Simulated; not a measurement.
# Ionic liquid MMIM+ FSI- at 350 K (75 atoms) in motion, part 3 of 3

Wanted: a short trajectory of ionic liquid MMIM+ FSI- at 350 K (75 atoms) with its pair distributions.

Kohn-Sham DFT, PBE+D3(BJ), PAW (set soft_2), plane waves.

The cell: 15 C, 9 N, 27 H, 6 S, 12 O and 6 F. The network of contacts between molecules at the start is that of the classical potential that made the cell. The density was typed from a rule of thumb and may lie off the real one at this temperature. Sampling is at Γ alone, for a cell whose shortest periodic width is 9 Å.

So far, density (g/cm³): step 3 (distances and neighbours late in the run) 1.65.

### Step 5. Other settings

Changed here: magnetization.spin_polarized = true, scf.occupations.method = "tetrahedron", scf.occupations.width removed and starting moments = "other".

input.yaml

```yaml
crystal:
  lattice:
    - [9.4245, 0.0, 0.0]
    - [0.0, 9.4245, 0.0]
    - [0.0, 0.0, 9.4245]
  atoms:
    - { symbol: C, position: [0.80433, 0.2649, 0.42488], spin: 4.0 }
    - { symbol: "N", position: [0.86002, 0.12098, 0.456], spin: -1.0 }
    - { symbol: C, position: [0.80376, 0.98912, 0.46087], spin: 4.0 }
    - { symbol: C, position: [0.90106, 0.89034, 0.50541], spin: 2.0 }
    [... 65 atom lines left out ...]
    - { symbol: O, position: [0.54747, 0.16102, 0.09643], spin: 2.0 }
    - { symbol: F, position: [0.44491, 0.12201, 0.31319], spin: 2.0 }
    - { symbol: S, position: [0.14421, 0.26626, 0.14295], spin: -1.0 }
    - { symbol: O, position: [0.08671, 0.31479, 0.2752], spin: -1.0 }
    - { symbol: O, position: [0.08307, 0.1413, 0.07982], spin: 0.5 }
    - { symbol: F, position: [0.11157, 0.37605, 0.01655], spin: 0.5 }
kpoints:
  mp_grid: { grid: [1, 1, 1] }
hamiltonian:
  xc: pbe
  dispersion: d3bj
scf:
  occupations: { method: tetrahedron }
output:
  forces: true
  stress: true
  populations: true
  dos:
    method: { smearing: { sigma: 0.08 } }
    de: 0.1
    projected: { site_lists: { C: [C], F: [F], H: [H], "N": ["N"], O: [O] } }
  eigenvalues: true
magnetization:
  spin_polarized: true
```

Run with:

```sh
dft run input.yaml --threads 4 --pin off --max-ram 8192MiB --backend cpu --events-out ev --progress --plain --runs-dir out
```

Numbers of over 12 decimals in the logs are rounded to 6 here.

Output:

```text
Warning: scf.occupations.method: one k-point leaves the tetrahedra no width, so the bands are filled by fermi_dirac at 0.0002 eV. In a gap the Fermi level, from which typed energy windows count, stands in the middle, and a product that sums over its own mesh keeps the tetrahedra and counts from the valence top. [...]
[...]
Crystal: 75 atoms, lattice volume = 837.095 Å³
Basis set: ecut = 420 eV, 16375 PW (Γ), exchange–correlation on 128×128×128 points (8 copies of the dense FFT grid, shifted against one another)
Bands: 285, of which v1, the nominal top of the filled ones, is band 141 counted from 1 (140 counted from 0)
Symmetry: 1 space group operations
[...]
k-points: 1
[... 13 lines on functional and potentials left out ...]
Starting moments: Σ|m| = 136.5 μB on 75 of 75 sites
[...]
SCF iter   1: F=—  HF=-24681.882042 eV  |F-HF|=—  |Δ(HF+E_count)|=         —  Δρ=1.35e-1 (↑1.29e-1 ↓1.35e-1)  dr2=1.30e2  dr2_m=1.02e2  M=0.000 μB ∫|m|=14.868 μB  β_m=0.30  ethr=3.10e-3  ⟨swp⟩=5.0  Hψ=2427  notcnv=0  defer=193
[...]
spin=Collinear: Resta preconditioning applied to the charge; magnetization (m = ρ↑ − ρ↓) channel mixes plain (no charge-response kernel on spin).
SCF iter   2: F=—  HF=-24686.598687 eV  |F-HF|=—  |Δ(HF+E_count)|=    4.72e0  Δρ=9.61e-2 (↑8.80e-2 ↓9.61e-2)  dr2=3.35e1  dr2_m=5.59e1  M=0.000 μB ∫|m|=11.590 μB  β_m=0.30  ethr=3.10e-3  ⟨swp⟩=3.0  Hψ=977  notcnv=0  defer=263
[...]
SCF iter   7: F=—  HF=-24710.338459 eV  |F-HF|=—  |Δ(HF+E_count)|=    1.43e0  Δρ=2.05e-2 (↑2.05e-2 ↓2.05e-2)  dr2=4.30e-3  dr2_m=3.23e0  M=0.000 μB ∫|m|=3.598 μB  β_m=0.30  ethr=6.88e-6  ⟨swp⟩=3.5  Hψ=911  notcnv=0  defer=265
[...]
spin-set hold released at iteration 7 (site moments contracting): the magnetisation degrees of freedom join the quasi-Newton model from the next iteration; the mixer history was flushed
SCF iter   8: F=—  HF=-24711.147702 eV  |F-HF|=—  |Δ(HF+E_count)|=   8.09e-1  Δρ=1.57e-2 (↑1.56e-2 ↓1.57e-2)  dr2=2.79e-3  dr2_m=1.88e0  M=0.000 μB ∫|m|=2.864 μB  β_m=0.65  ethr=1.53e-6  ⟨swp⟩=4.0  Hψ=887  notcnv=0  defer=265
[...]
SCF iter  20: F=-24712.322436 eV  HF=-24712.322436 eV  |F-HF|=1.46e-11  |Δ(HF+E_count)|=  2.15e-10  Δρ=1.16e-7 (↑9.65e-8 ↓1.16e-7)  dr2=7.13e-11  dr2_m=6.80e-11  M=0.000 μB ∫|m|=0.000 μB  ethr=1.00e-12  ⟨swp⟩=2.0  Hψ=847  notcnv=0
SCF 1 converged in 20 iterations: F = -24712.322436 eV  dr2 = 7.13e-11
[...]
WARN: the starting moments were not kept: the SCF closed with an absolute magnetisation of 2.2e-5 μB, where they sum to 136.5 μB in size (75 sites). That is at most 0.1 of that sum. Measured as dr2_m measures the in/out step, that magnetisation stands 3.4e-11 eV from none, [...]
SCF converged after 20 iterations
Magnetization: 0.0000 μB (141.0000 up, 141.0000 down)
Absolute magnetization: 0.0000 μB (∫|ρ↑−ρ↓|, with the PAW one-centre terms)
[...]
Per-site moments (μB) at R_I (Å): [(-8.300786711193582e-8, 0.444058), (-5.019632243294035e-7, 0.557651), (1.04219645009586e-6, 0.453654), (-1.019174149318413e-6, 0.451852), (6.680157004857059e-7, 0.565638), [...]
Free energy (F): -24712.322436 eV
[...]
Internal energy: -24712.322436 eV  (E = F + TS)
E sigma→0 (E₀):  -24712.322436 eV
Fermi energy:    2.790995 eV
[...]
--- Forces (eV/Å), atoms counted from 1 ---
  atom   1  C     -0.20334558    -1.17998540    -0.81208669
  atom   2  N      2.63357040     0.85083108     0.18082221
  atom   3  C     -2.52492654    -0.63566839    -0.28177844
  atom   4  C      1.17640539     1.47757349     0.37126416
  atom   5  N      0.58527619    -0.04409877    -0.09521769
  atom   6  C     -2.02090420    -0.78105446     0.15026672
  atom   7  C     -0.30553868    -2.01391163     1.02191659
  atom   8  H      0.01848861     0.47015022     0.40580832
  atom   9  H      0.23869903     0.33388234    -0.12106803
  atom  10  H     -0.98827881    -0.18502436     0.34392872
  atom  11  H      0.53032137    -0.45953364    -0.08023940
  atom  12  H     -0.14713935     0.45007230     0.01964609
  atom  13  H      0.47916525     0.18300255     0.13580443
  atom  14  H      0.14284598     0.55062138     0.00295579
[...]
atom  74  O     -0.67702221    -0.62357598     0.31477087
  atom  75  F      0.08178887     1.03319708     0.55883447
  max |Σ_I F_I| component: 9.41e-6 eV/Å
--- Stress (GPa, compression-positive) ---
       -0.557121      -0.750465       0.346872
       -0.750465       0.378056       1.690977
        0.346871       1.690977       1.221596
  P = ⅓ Tr σ = 0.3475 GPa (3.475 kbar)
--- Band table (eV) ---
[...]
--- Löwdin populations: 75 sites ---
  site symbol       q [e]    m [muB]
     0      C      4.3382    -0.0000
     1      N      4.9433    -0.0000
     2      C      4.0488     0.0000
[...]
74      F      7.4085     0.0000
  spilling = 0.017547 (of n_electrons = 282.000000)
```

Run time: 24 s. Hardware: 4 threads of Arm Neoverse V2, shared host; peak memory 1.6 GiB; 92 s of CPU time.

The program notes that starting moments were not kept. Further notices: tetrahedra set aside.

Geometry and reference: those of the single point at the last frame.

The program set the tetrahedra aside and kept another filling, so they aren't tested. Forces differ from those of the single point at the last frame by 0.015 meV/Å r.m.s., 0.0014 % of their size. It took 24 s and 20 cycles; the reference's time can't be set against it, since the two runs asked for unlike analyses.

### Step 6. Results

| Quantity | Value |
| --- | --- |
| mean temperature, second half | 422.5 K |
| temperature swing, second half | 24.12 K |
| slope of the conserved energy against time, by least squares | -0.2369 meV/atom/ps |
| free energy per atom | -329.4976 eV/atom |
| pressure | 0.3475 GPa |
| r.m.s. force component | 1.038 eV/Å |
| gap (highest filled to lowest empty level) | 3.837 eV |
| wall time of the 3 DFT runs | 15 min |

**Reading.** Over the second half of 200 fs the temperature averages 422 K with swings of 24 K r.m.s. The conserved energy stays within 0.16 meV/atom, peak to peak. The mean temperature of 422 K lies well off the 350 K of the input, so the thermostat hasn't yet brought the run to equilibrium. The run spans 0.20 ps, too short for its means to be equilibrium values. With the cutoffs above, 60 % of C atoms have 3, all F atoms have 1, all H atoms have 1 and 67 % of N atoms have 3 bonded neighbours. Between filled and empty levels lie 3.84 eV (at Γ alone); a semilocal functional tends to put such gaps too low. In a disordered cell it changes from sample to sample and from frame to frame.

What to keep in mind: The network of contacts between molecules at the start is that of the classical potential that made the cell; DFT moved the atoms only locally, and no bond changed. The pressure of a single frame lacks the kinetic term, about 0.52 GPa here.

[Logs are printed without paths, hosts, clocks, repeated set-up lines and the standing remarks that a program may print on its own settings, such as how far it seeks lower states.]

[Hosts, paths, dates, database ids (printed as entryN), source tags and the programs' standing remarks are cut or masked in the printed files.]
